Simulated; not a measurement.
# O on Nb(110): change of the work function

How does O on the hollow site change the work function of Nb(110) as the layer fills?

Main program and level: unnamed code; plane-wave DFT, PBEsol, built-in PAW, in the first sound run; inputs show where later runs differ.

## (1) Starting point

The cell holds 4 atoms: 4 Nb. Cell: a = 2.858 Å, b = 2.858 Å, c = 25.000 Å, α = 90.0°, β = 90.0°, γ = 70.5°. Vacuum lies along c.

## (2) The clean slab

The bare slab comes first, as the zero from which every change is counted. The two lowest layers are held at bulk places and the upper ones relax. The dipole correction removes the false field that a one-sided slab makes across the periodic vacuum, so each face gets a flat vacuum level of its own.

input.yaml

```yaml
crystal:
  lattice:
    - [2.3334523779, -1.65, 0.0]
    - [2.3334523779, 1.65, 0.0]
    - [0.0, 0.0, 25.0003571337]
  atoms:
    - { symbol: Nb, position: [0.0, 0.0, 0.3599948573] }
    - { symbol: Nb, position: [0.5, 0.5, 0.4533316191] }
    - { symbol: Nb, position: [0.0, 0.0, 0.5466683809] }
    - { symbol: Nb, position: [0.5, 0.5, 0.6400051427] }
kpoints:
  mp_grid: { grid: [11, 11, 1] }
hamiltonian:
  xc: pbesol
scf:
  occupations: { method: fermi_dirac, width: 0.1 }
  convergence: { dr2_threshold: 1.0e-08 }
efield:
  axis: 3
  dipole_correction: true
  ramp_position: 0.97
  ramp_width: 0.06
relax:
  f_tol: 0.02
  max_steps: 60
  constraints: [{ sites: [0, 1] }]
output:
  write_potential: true
  write_density: true
  volumetric_format: npy
```

On the command line:

```bash
dft run input.yaml --threads 4 --pin off --max-ram 6144MiB --backend cpu --events-out ev --progress --plain --runs-dir out
```

Numbers of over 12 decimals in the logs are rounded to 6 here.

Log:

```text
Engine: dft, aarch64-unknown-linux-gnu
Pseudopotentials: kind: paw
Pseudopotential: Nb, paw, valence charge 13, recommended cutoff 420 eV (normal), Nb.paw
Functional definition: PBEsol
  exchange = pbesol_x
  correlation = pbesol_c
Crystal: 4 atoms, lattice volume = 192.513 Å³
Basis set: ecut = 420 eV, 3769 PW (Γ), exchange–correlation on 40×40×360 points (8 copies of the dense FFT grid, shifted against one another)
Bands: 32, of which v1, the nominal top of the filled ones, is band 26 counted from 1 (25 counted from 0)
Symmetry: 4 space group operations
k-points: 36 of 121
Non-local potential: Nb, projectors of the file, l = 0: 3, l = 1: 2, l = 2: 2, l = 3: 1
PAW form: soft (Blöchl's): semilocal exchange-correlation on the pseudo side does not see the compensation charge
PAW frozen core: Nb, regenerated for the run's functional, and the local potential with it (the file was generated under x = pbe(κ = 0.804, μ = 0.219515), c = pbe(β = 0.066725))
PAW one-centre angular grid: Nb, 590 points (default); XC on 64 Gauss nodes
Initial density: superposition of atomic densities (neutral atoms: chi_scale 0, normalization atom), corrected by the library's trained network
Initial wavefunctions: pseudopotential atomic-orbital guess
Functional: x = pbesol(κ = 0.804, μ = 0.123457), c = pbesol(β = 0.046)
SCF iter   1: F=—  HF=-17979.681845 eV  |F-HF|=—  |Δ(HF+E_count)|=         —  Δρ=1.02e-2  dr2=3.49e0  ethr=1.77e-3  p=0.000 e·Å  D=2.85e-14 V/Å  ΔV_dip=-0.00 eV  dr2_dipole=4.15e-7  V_vac-E_F(+/−)=5.00/5.00 eV  ⟨swp⟩=7.8  Hψ=5521  notcnv=0
efield: sawtooth ramp at fractional position 0.9700 (set: `efield.ramp_position`, or a place that a band, a saddle search or an elastic batch's reference lends), width 0.0600; the density the first Hamiltonian is built on has a dipole p = 0.000 e·Å; the dipole correction subtracts the counter field D = 2.85e-14 V/Å, which shifts the + side's vacuum level by -0.00 eV against the − side's; the planar-averaged density in the ramp window peaks in size at 3.8e-6 e/Å³
preconditioner: auto → LDOS  [metal: Δε(μ)=0.029 eV  Ē_g=3.372 eV  σ=0.100 eV  W_gap=0.07  n_scr=16 (ndim 8)  ℏωp=12.0 eV  f_vac=0.550  D(μ)=5.54/eV (n_scr^D=18)  β→1.0]
SCF iter   2: F=—  HF=-17979.569742 eV  |F-HF|=—  |Δ(HF+E_count)|=   1.12e-1  Δρ=2.59e-3  dr2=4.91e-2  ethr=1.77e-3  p=0.000 e·Å  D=4.56e-5 V/Å  ΔV_dip=-0.00 eV  dr2_dipole=4.51e-7  V_vac-E_F(+/−)=4.64/4.64 eV  ⟨swp⟩=2.0  Hψ=1567  notcnv=0
SCF iter   3: F=—  HF=-17979.569685 eV  |F-HF|=—  |Δ(HF+E_count)|=   5.74e-5  Δρ=7.27e-4  dr2=7.36e-3  ethr=9.44e-5  p=0.000 e·Å  D=6.37e-6 V/Å  ΔV_dip=-0.00 eV  dr2_dipole=9.63e-10  V_vac-E_F(+/−)=4.66/4.66 eV  ⟨swp⟩=2.4  Hψ=1650  notcnv=0
SCF iter   4: F=—  HF=-17979.569482 eV  |F-HF|=—  |Δ(HF+E_count)|=   2.03e-4  Δρ=1.81e-4  dr2=7.88e-5  ethr=1.42e-5  p=0.000 e·Å  D=5.14e-6 V/Å  ΔV_dip=-0.00 eV  dr2_dipole=1.61e-10  V_vac-E_F(+/−)=4.63/4.63 eV  ⟨swp⟩=2.1  Hψ=1501  notcnv=0
SCF iter   5: F=—  HF=-17979.569478 eV  |F-HF|=—  |Δ(HF+E_count)|=   3.58e-6  Δρ=4.12e-5  dr2=2.55e-6  ethr=1.51e-7  p=0.000 e·Å  D=2.17e-6 V/Å  ΔV_dip=-0.00 eV  dr2_dipole=7.58e-11  V_vac-E_F(+/−)=4.63/4.63 eV  ⟨swp⟩=3.3  Hψ=2308  notcnv=0
SCF iter   6: F=—  HF=-17979.569332 eV  |F-HF|=—  |Δ(HF+E_count)|=   1.46e-4  Δρ=1.27e-5  dr2=3.05e-7  ethr=4.91e-9  p=0.000 e·Å  D=1.05e-6 V/Å  ΔV_dip=-0.00 eV  dr2_dipole=1.92e-11  V_vac-E_F(+/−)=4.63/4.63 eV  ⟨swp⟩=2.9  Hψ=2321  notcnv=0
SCF iter   7: F=—  HF=-17979.569333 eV  |F-HF|=—  |Δ(HF+E_count)|=   2.97e-7  Δρ=2.52e-6  dr2=1.50e-8  ethr=5.87e-10  p=0.000 e·Å  D=1.33e-7 V/Å  ΔV_dip=-0.00 eV  dr2_dipole=2.13e-11  V_vac-E_F(+/−)=4.63/4.63 eV  ⟨swp⟩=3.1  Hψ=2428  notcnv=0
SCF iter   8: F=-17979.569333 eV  HF=-17979.569333 eV  |F-HF|=5.89e-10  |Δ(HF+E_count)|=   3.82e-8  Δρ=9.33e-7  dr2=4.64e-9  ethr=1.92e-11  p=0.000 e·Å  D=1.91e-7 V/Å  ΔV_dip=-0.00 eV  dr2_dipole=8.50e-12  V_vac-E_F(+/−)=4.63/4.63 eV  ⟨swp⟩=10.1  Hψ=8236  notcnv=0
SCF 1 converged in 8 iterations: F = -17979.569333 eV  dr2 = 4.64e-9
  greatest PAW one-centre occupation: 0.998 electrons in one spin orbital (limit 2), on the Nb atom at site 1 (counted from 0), in its partial waves of l = 0
relax step   1: F+E_penalty+E_count = -17979.56933262 eV  Δ(F+E_penalty+E_count) = +0.000e0 eV  max|allowed force component| = 6.354e-1 eV/Å  Δτ_max = 0.0000 Å  (8 SCF iters, accepted)
Initial density: handed on by an earlier stage of this run
Initial wavefunctions: those handed on with the density
iter 1 solved again at ethr=2.03e-3 eV; its pass at ethr=3.10e-3 eV (dr2=1.05e0 eV) is discarded
SCF iter   1: F=—  HF=-17979.693359 eV  |F-HF|=—  |Δ(HF+E_count)|=         —  Δρ=1.11e-2  dr2=1.00e0  ethr=2.03e-3  p=0.000 e·Å  D=3.52e-7 V/Å  ΔV_dip=-0.00 eV  dr2_dipole=5.75e-3  V_vac-E_F(+/−)=4.66/4.66 eV  ⟨swp⟩=1.2  Hψ=4381  notcnv=0
efield: sawtooth ramp at fractional position 0.9700 (set: `efield.ramp_position`, or a place that a band, a saddle search or an elastic batch's reference lends), width 0.0600; the density the first Hamiltonian is built on has a dipole p = 0.000 e·Å; the dipole correction subtracts the counter field D = 3.52e-7 V/Å, which shifts the + side's vacuum level by -0.00 eV against the − side's; the planar-averaged density in the ramp window peaks in size at 1.6e-6 e/Å³
preconditioner: auto → LDOS  [metal: Δε(μ)=0.002 eV  Ē_g=3.432 eV  σ=0.100 eV  W_gap=0.01  n_scr=16 (ndim 8)  ℏωp=12.0 eV  f_vac=0.557  D(μ)=4.89/eV (n_scr^D=16)  β→1.0]
SCF iter   2: F=—  HF=-17979.632181 eV  |F-HF|=—  |Δ(HF+E_count)|=   6.12e-2  Δρ=4.94e-3  dr2=1.87e-1  ethr=1.93e-3  p=0.011 e·Å  D=1.03e-2 V/Å  ΔV_dip=-0.26 eV  dr2_dipole=8.25e-4  V_vac-E_F(+/−)=4.37/4.63 eV  ⟨swp⟩=2.4  Hψ=1748  notcnv=0
SCF iter   3: F=—  HF=-17979.616701 eV  |F-HF|=—  |Δ(HF+E_count)|=   1.55e-2  Δρ=1.96e-3  dr2=3.23e-2  ethr=3.60e-4  p=0.005 e·Å  D=4.36e-3 V/Å  ΔV_dip=-0.11 eV  dr2_dipole=4.06e-4  V_vac-E_F(+/−)=4.54/4.64 eV  ⟨swp⟩=2.9  Hψ=2158  notcnv=0
SCF iter   4: F=—  HF=-17979.612060 eV  |F-HF|=—  |Δ(HF+E_count)|=   4.64e-3  Δρ=4.50e-4  dr2=1.37e-3  ethr=6.21e-5  p=0.005 e·Å  D=5.12e-3 V/Å  ΔV_dip=-0.13 eV  dr2_dipole=1.78e-5  V_vac-E_F(+/−)=4.51/4.64 eV  ⟨swp⟩=2.6  Hψ=1898  notcnv=0
SCF iter   5: F=—  HF=-17979.612107 eV  |F-HF|=—  |Δ(HF+E_count)|=   4.65e-5  Δρ=1.14e-4  dr2=3.54e-5  ethr=2.63e-6  p=0.006 e·Å  D=5.19e-3 V/Å  ΔV_dip=-0.13 eV  dr2_dipole=4.39e-6  V_vac-E_F(+/−)=4.51/4.64 eV  ⟨swp⟩=2.1  Hψ=1589  notcnv=0
[...]
preconditioner: auto → LDOS  [metal: Δε(μ)=0.039 eV  Ē_g=3.401 eV  σ=0.100 eV  W_gap=0.10  n_scr=16 (ndim 8)  ℏωp=12.0 eV  f_vac=0.557  D(μ)=5.02/eV (n_scr^D=16)  β→1.0]
SCF iter   2: F=—  HF=-17979.625317 eV  |F-HF|=—  |Δ(HF+E_count)|=   2.39e-2  Δρ=1.67e-3  dr2=3.09e-2  ethr=1.34e-3  p=0.003 e·Å  D=2.96e-3 V/Å  ΔV_dip=-0.07 eV  dr2_dipole=1.19e-2  V_vac-E_F(+/−)=4.55/4.62 eV  ⟨swp⟩=2.1  Hψ=1249  notcnv=0
SCF iter   3: F=—  HF=-17979.624316 eV  |F-HF|=—  |Δ(HF+E_count)|=   1.00e-3  Δρ=1.21e-3  dr2=7.82e-3  ethr=5.95e-5  p=0.004 e·Å  D=4.13e-3 V/Å  ΔV_dip=-0.10 eV  dr2_dipole=1.79e-4  V_vac-E_F(+/−)=4.53/4.64 eV  ⟨swp⟩=2.8  Hψ=2307  notcnv=0
SCF iter   4: F=—  HF=-17979.622699 eV  |F-HF|=—  |Δ(HF+E_count)|=   1.62e-3  Δρ=2.14e-4  dr2=2.30e-4  ethr=1.50e-5  p=0.003 e·Å  D=3.27e-3 V/Å  ΔV_dip=-0.08 eV  dr2_dipole=2.69e-5  V_vac-E_F(+/−)=4.56/4.64 eV  ⟨swp⟩=2.1  Hψ=1713  notcnv=0
SCF iter   5: F=—  HF=-17979.622677 eV  |F-HF|=—  |Δ(HF+E_count)|=   2.24e-5  Δρ=4.71e-5  dr2=1.58e-5  ethr=4.42e-7  p=0.003 e·Å  D=3.19e-3 V/Å  ΔV_dip=-0.08 eV  dr2_dipole=1.66e-6  V_vac-E_F(+/−)=4.56/4.64 eV  ⟨swp⟩=3.1  Hψ=2242  notcnv=0
SCF iter   6: F=—  HF=-17979.622675 eV  |F-HF|=—  |Δ(HF+E_count)|=   1.89e-6  Δρ=1.21e-5  dr2=7.46e-7  ethr=3.04e-8  p=0.003 e·Å  D=3.10e-3 V/Å  ΔV_dip=-0.08 eV  dr2_dipole=1.14e-7  V_vac-E_F(+/−)=4.56/4.64 eV  ⟨swp⟩=1.7  Hψ=1309  notcnv=0
SCF iter   7: F=—  HF=-17979.622528 eV  |F-HF|=—  |Δ(HF+E_count)|=   1.47e-4  Δρ=3.79e-6  dr2=5.12e-8  ethr=1.43e-9  p=0.003 e·Å  D=3.04e-3 V/Å  ΔV_dip=-0.08 eV  dr2_dipole=1.49e-9  V_vac-E_F(+/−)=4.56/4.64 eV  ⟨swp⟩=2.6  Hψ=1773  notcnv=0
SCF iter   8: F=-17979.622528 eV  HF=-17979.622528 eV  |F-HF|=4.98e-9  |Δ(HF+E_count)|=   1.47e-8  Δρ=1.19e-6  dr2=4.99e-9  ethr=1.92e-11  p=0.003 e·Å  D=3.02e-3 V/Å  ΔV_dip=-0.08 eV  dr2_dipole=4.27e-10  V_vac-E_F(+/−)=4.56/4.64 eV  ⟨swp⟩=10.2  Hψ=8454  notcnv=0
SCF 3 converged in 8 iterations: F = -17979.622528 eV  dr2 = 4.99e-9
relax step   3: F+E_penalty+E_count = -17979.62252796 eV  Δ(F+E_penalty+E_count) = -1.055e-2 eV  max|allowed force component| = 1.764e-1 eV/Å  Δτ_max = 0.0842 Å  (8 SCF iters, accepted)
iter 1 solved again at ethr=3.48e-4 eV; its pass at ethr=3.10e-3 eV (dr2=1.81e-1 eV) is discarded
SCF iter   1: F=—  HF=-17979.633306 eV  |F-HF|=—  |Δ(HF+E_count)|=         —  Δρ=3.36e-3  dr2=1.85e-1  ethr=3.48e-4  p=0.003 e·Å  D=3.02e-3 V/Å  ΔV_dip=-0.08 eV  dr2_dipole=2.62e-2  V_vac-E_F(+/−)=4.56/4.63 eV  ⟨swp⟩=1.1  Hψ=3375  notcnv=0
efield: sawtooth ramp at fractional position 0.9700 (set: `efield.ramp_position`, or a place that a band, a saddle search or an elastic batch's reference lends), width 0.0600; the density the first Hamiltonian is built on has a dipole p = 0.003 e·Å; the dipole correction subtracts the counter field D = 3.02e-3 V/Å, which shifts the + side's vacuum level by -0.08 eV against the − side's; the planar-averaged density in the ramp window peaks in size at 1.1e-6 e/Å³
preconditioner: auto → LDOS  [metal: Δε(μ)=0.016 eV  Ē_g=3.372 eV  σ=0.100 eV  W_gap=0.04  n_scr=16 (ndim 8)  ℏωp=12.0 eV  f_vac=0.556  D(μ)=5.07/eV (n_scr^D=16)  β→1.0]
SCF iter   2: F=—  HF=-17979.626643 eV  |F-HF|=—  |Δ(HF+E_count)|=   6.66e-3  Δρ=7.32e-4  dr2=4.95e-3  ethr=3.48e-4  p=0.003 e·Å  D=2.44e-3 V/Å  ΔV_dip=-0.06 eV  dr2_dipole=1.22e-3  V_vac-E_F(+/−)=4.59/4.65 eV  ⟨swp⟩=1.1  Hψ=1157  notcnv=0
SCF iter   3: F=—  HF=-17979.626330 eV  |F-HF|=—  |Δ(HF+E_count)|=   3.13e-4  Δρ=3.55e-4  dr2=4.02e-4  ethr=9.52e-6  p=0.003 e·Å  D=3.03e-3 V/Å  ΔV_dip=-0.08 eV  dr2_dipole=2.63e-6  V_vac-E_F(+/−)=4.56/4.64 eV  ⟨swp⟩=2.4  Hψ=1875  notcnv=0
SCF iter   4: F=—  HF=-17979.626255 eV  |F-HF|=—  |Δ(HF+E_count)|=   7.46e-5  Δρ=7.60e-5  dr2=3.35e-5  ethr=7.74e-7  p=0.003 e·Å  D=2.99e-3 V/Å  ΔV_dip=-0.07 eV  dr2_dipole=8.36e-7  V_vac-E_F(+/−)=4.56/4.64 eV  ⟨swp⟩=2.0  Hψ=1871  notcnv=0
SCF iter   5: F=—  HF=-17979.626252 eV  |F-HF|=—  |Δ(HF+E_count)|=   3.49e-6  Δρ=1.93e-5  dr2=2.87e-6  ethr=6.44e-8  p=0.003 e·Å  D=3.08e-3 V/Å  ΔV_dip=-0.08 eV  dr2_dipole=2.75e-7  V_vac-E_F(+/−)=4.56/4.64 eV  ⟨swp⟩=3.1  Hψ=2189  notcnv=0
SCF iter   6: F=—  HF=-17979.626103 eV  |F-HF|=—  |Δ(HF+E_count)|=   1.48e-4  Δρ=6.65e-6  dr2=1.46e-7  ethr=5.52e-9  p=0.003 e·Å  D=3.11e-3 V/Å  ΔV_dip=-0.08 eV  dr2_dipole=3.00e-8  V_vac-E_F(+/−)=4.56/4.64 eV  ⟨swp⟩=2.2  Hψ=1640  notcnv=0
SCF iter   7: F=—  HF=-17979.626103 eV  |F-HF|=—  |Δ(HF+E_count)|=   9.96e-8  Δρ=2.65e-6  dr2=2.64e-8  ethr=1.92e-11  p=0.003 e·Å  D=3.13e-3 V/Å  ΔV_dip=-0.08 eV  dr2_dipole=2.77e-10  V_vac-E_F(+/−)=4.56/4.64 eV  ⟨swp⟩=10.9  Hψ=8847  notcnv=0
SCF iter   8: F=-17979.626103 eV  HF=-17979.626103 eV  |F-HF|=1.16e-9  |Δ(HF+E_count)|=   9.92e-9  Δρ=7.06e-7  dr2=2.89e-9  ethr=1.92e-11  p=0.003 e·Å  D=3.14e-3 V/Å  ΔV_dip=-0.08 eV  dr2_dipole=8.85e-10  V_vac-E_F(+/−)=4.56/4.64 eV  ⟨swp⟩=9.9  Hψ=8036  notcnv=0
SCF 4 converged in 8 iterations: F = -17979.626103 eV  dr2 = 2.89e-9
relax step   4: F+E_penalty+E_count = -17979.62610347 eV  Δ(F+E_penalty+E_count) = -3.576e-3 eV  max|allowed force component| = 1.901e-2 eV/Å  Δτ_max = 0.0359 Å  (8 SCF iters, accepted)
NSCF: frozen V_eff on 36 k-points
the band table was solved once a step of the walk had ended and its energy, with any forces and stress, was formed, with the checks that follow a solve (5937 applications of the Hamiltonian). They found nothing against the state; the energy, forces and stress were not computed again (output.eigenvalues in the input reference)
SCF converged after 8 iterations
Free energy (F): -17979.626103 eV
Harris-Foulkes:  -17979.626103 eV  (|F-HF|=1.16e-9)
Internal energy: -17979.458263 eV  (E = F + TS)
E sigma→0 (E₀):  -17979.542183 eV
Entropy (-TS):   -0.167840 eV (-41.960 meV/atom)
Fermi energy:    3.888344 eV
Dipole field:    D = 0.003101 V/Å  (p = 0.003299 e·Å, saw-weighted, corrected)
Work function:   Φ+ = 4.5588 eV   Φ− = 4.6363 eV
Levels:          The Fermi level and band energies are counted from a zero that moves with the ramp; work functions are not
--- Per-component energies (eV) ---
  E_band       = -994.759492
  E_kinetic    = 1576.184016
  E_local      = -57402.886328  (includes V_loc(G=0)·N_el)
  E_nonlocal   = 488.928322
  E_hartree    = 27812.532979
  E_xc         = -694.678295
  E_vxc        = -845.730256  (∫ρ·V_xc dr)
  E_paw        = -12071.640151  (= ΣΔE_a)
  E_vpaw       = -436.330882  (= ΣTr[D̂ρ^β])
  E_aug_tail   = 0.000024  (compensation charges beyond the density's cutoff)
  E_efield     = 0.000005  (sawtooth field / dipole correction)
  E_vefield    = 0.008372  (∫n·V_field dr)
  E_ewald      = 22311.346329
  E_core_change = 0.754836  (= ΣΔE_core)
  E_smearing   = -0.167840  (= −TS)
  E_closure    = -0.000000  (closes the sum)
  Σ components = -17979.626103   (vs F -17979.626103, Δ=0.00e0)
--- Forces (eV/Å), atoms counted from 1 ---
  atom   1  Nb     0.00000000     0.00000000     0.65754332
  atom   2  Nb     0.00000000     0.00000000    -0.66788982
  atom   3  Nb     0.00000000     0.00000000     0.01901063
  atom   4  Nb     0.00000000     0.00000000    -0.00865698
  max |Σ_I F_I| component: 7.15e-6 eV/Å
--- Band table (eV; the first three rows and the last of 36) ---
  k-point 0: bands = [... 22 lower, 3.3406, 3.4138, 3.5768, 4.0333, 4.1353, 4.3588, 4.6156, 5.6089, ... 2 higher]
  k-point 1: bands = [... 22 lower, 3.2811, 3.3420, 3.5056, 3.9300, 4.1982, 4.3275, 4.5242, 5.2661, ... 2 higher]
  k-point 2: bands = [... 22 lower, 3.0511, 3.1926, 3.4141, 3.5784, 3.7244, 4.3457, 4.8553, 4.9644, ... 2 higher]
  k-point 35: bands = [... 22 lower, 2.3350, 3.1950, 3.5064, 5.1147, 5.4209, 6.2587, 6.3109, 6.5302, ... 2 higher]
--- Relaxed structure (4 steps of the walk, 4 accepted, 0 SCFs on fresh bases) ---
  F+E_penalty+E_count = -17979.62610347 eV   max|allowed force component| = 1.901e-2 eV/Å
  atoms:
    - { symbol: Nb, position: [0.0, 0.0, 0.359995] }
    - { symbol: Nb, position: [0.5, 0.5, 0.4533316191] }
    - { symbol: Nb, position: [0.0, 0.0, 0.545560] }
    - { symbol: Nb, position: [0.5, 0.5, 0.632817] }
```

The job ended after 16 s (4 threads of Arm Neoverse V2, shared host; peak memory 0.61 GiB; 63 s of CPU time).

Step by step:

```csv
step,energy less that of the first step (eV),largest force component (eV/Å)
1,0.0000,0.6354
2,-0.0426,0.5137
3,-0.0532,0.1764
4,-0.0568,0.0190
```

The run keeps the 4 symmetry operations that it works with, so distortions that break them were not tested.

The atoms that moved most (Å):

```csv
atom,dx,dy,dz,length
Nb4,0.000,0.000,-0.180,0.180
Nb3,0.000,0.000,-0.028,0.028
```

The relaxed structure:

```cif
data_structure
_symmetry_space_group_name_H-M 'P 1'
_symmetry_Int_Tables_number 1
_cell_length_a 2.8579
_cell_length_b 2.8579
_cell_length_c 25.0004
_cell_angle_alpha 90.000
_cell_angle_beta 90.000
_cell_angle_gamma 70.529
_cell_volume 192.51
loop_
_atom_site_label
_atom_site_type_symbol
_atom_site_fract_x
_atom_site_fract_y
_atom_site_fract_z
_atom_site_occupancy
Nb1 Nb 0.00000 0.00000 0.35999 1
Nb2 Nb 0.50000 0.50000 0.45333 1
Nb3 Nb 0.00000 0.00000 0.54556 1
Nb4 Nb 0.50000 0.50000 0.63282 1
```

Numbers from this step:

- energy at zero smearing: -17979.5422 eV
- work function, upper face: 4.559 eV
- work function, lower face: 4.636 eV
- dipole along the normal: 0.003299 e·Å
- step between the vacuum levels: -0.07753 eV

Running mean over 2.333 Å of the planar mean; the ramp of the sawtooth is left out. Electron's electrostatic potential energy less the Fermi level against z:

```csv
z (Å),electron's electrostatic potential energy less the Fermi level (eV)
4,4.64
5,4.62
6,4.45
7,2.91
8,-5.77
9,-10.9
10,-10.8
11,-10.8
12,-11.0
13,-11.0
14,-11.4
15,-12.3
16,-10.9
17,-3.86
18,3.41
19,4.44
20,4.55
21,4.56
```

The relaxation took 4 steps and lowered the energy by 0.057 eV; the largest force on the free atoms ends at 0.019 eV/Å.

The work function of the upper face is 4.56 eV.

(Continued in part 2 of 5.)

[Logs are printed without paths, hosts, clocks, repeated set-up lines and the standing remarks that a program may print on its own settings, such as how far it seeks lower states.]

[Hosts, paths, dates, database ids (printed as entryN), source tags and the programs' standing remarks are cut or masked in the printed files.]

[Maps of the electrostatic potential energy from the program leave out the sawtooth potential of an applied field or a dipole correction, so their vacuum need not be flat; planar profiles and work functions include it.]
